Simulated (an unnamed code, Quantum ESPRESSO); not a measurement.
# 1T-PtTe2, 2 layers, AA stacking: the dipole at a withheld member of a series

How the rows were computed: Quantum ESPRESSO 7.5, PBE, GBRV ultrasoft. Cell and atoms are relaxed without a field with a D3(BJ) correction and then held. Sawtooth field with dipole correction, 17 Å of vacuum in the starting cell, Fermi-Dirac smearing of 0.002 Ry; bands along a path at each field. The series steps the field along the normal.

| field along the normal | dipole (e Å) |
| --- | --- |
| 0 V/Å | 0.000 |
| 0.05 V/Å | 0.041 |
| 0.1 V/Å | 0.083 |
| 0.2 V/Å | 0.166 |
| 0.3 V/Å | 0.248 |

One more run was made and is withheld. What is the dipole at 0.4 V/Å?

By hand: The rows at 0.2 V/Å and 0.3 V/Å give a slope of (0.248 − (0.166))/(0.3 − (0.2)) = 0.82, so a straight line gives 0.330 e Å. A parabola through these and the row at 0.1 V/Å gives 0.329 e Å.

**The withheld run.** 0.331 e Å. The line misses by −0.001 and the parabola by −0.002 e Å. Both misses are under 5 % of the step from the nearer row.

**Limits.** Ions are held; semilocal gaps are too small; in strong fields empty levels can belong to the vacuum; one stacking. Members without a usable value, or on the other side of zero field or charge, are not listed.

Measured cost of this study's runs, whether or not they are used above (PBE, Te2Pt, 6 atoms), all on 4 MPI ranks of Arm Neoverse V2, shared host:

| program | run | k-mesh | cutoff | runs | wall time |
| --- | --- | --- | --- | --- | --- |
| Quantum ESPRESSO's pw.x | SCF | 6×6×1 | 40 Ry | 11 | 36 to 56 s each |
| Quantum ESPRESSO's pp.x | post-processing | – | – | 11 | 0.96 to 0.98 s each |
| Quantum ESPRESSO's pw.x | bands at fixed density | – | 40 Ry | 11 | 31 to 32 s each |

Each time is that of one step. Some steps read the files of earlier runs, which need not all be listed here.
